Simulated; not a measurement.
Records of electronic-structure calculations.

Relaxing (13,0) blue phosphorene nanotube (52 atoms). The cell holds 52 atoms: 52 P. Cell: a = 23.813 Å, b = 23.705 Å, c = 5.681 Å, α = 90.0°, β = 90.0°, γ = 90.0°. It derives from P (blue phosphorene). blue phosphorene sheet (a = 3.28 A) rolled into an (13,0) tube of diameter 13.57 A, 1 periods, 9 A of vacuum, displaced by a Gaussian of 0.02 A; then relaxed. Vacuum lies along a and b. The structure's axis is c. The calculation used Kohn-Sham DFT, LDA, PAW (set soft_2), plane waves, with cutoff 420 eV, 1×1×3 k-mesh, Gaussian occupations, smearing width 0.025 eV, threads 4, repeats 1×1×1 in one of its runs. The energy change in the relaxation is -7.211 meV/atom and the r.m.s. displacement is 0.066 Å. The largest displacement is 0.11 Å and the free energy per atom is -725.8047 eV/atom. The r.m.s. force component is 0.01525 eV/Å. The spacing of highest filled and lowest empty level is 1.6 eV and the wall time of the 3 DFT runs is 3.9 min. It took 3 runs, 3.9 min in all on 4 threads of Arm Neoverse V1, shared host (the runs of this entry). Relaxation lowers the energy by 7.21 meV/atom and moves atoms by 0.066 Å r.m.s.; the r.m.s. force component goes from 0.29 to 0.015 eV/Å. By the final cutoffs no bond was broken or made. From the first step to the last the energy fell by 0.375 eV, and the largest move was 0.11 Å (P25). The program's warnings: xc potential rough in thin density.

[Hosts, paths, dates, database ids (printed as entryN), source tags and the programs' standing remarks are cut or masked in the printed files.]
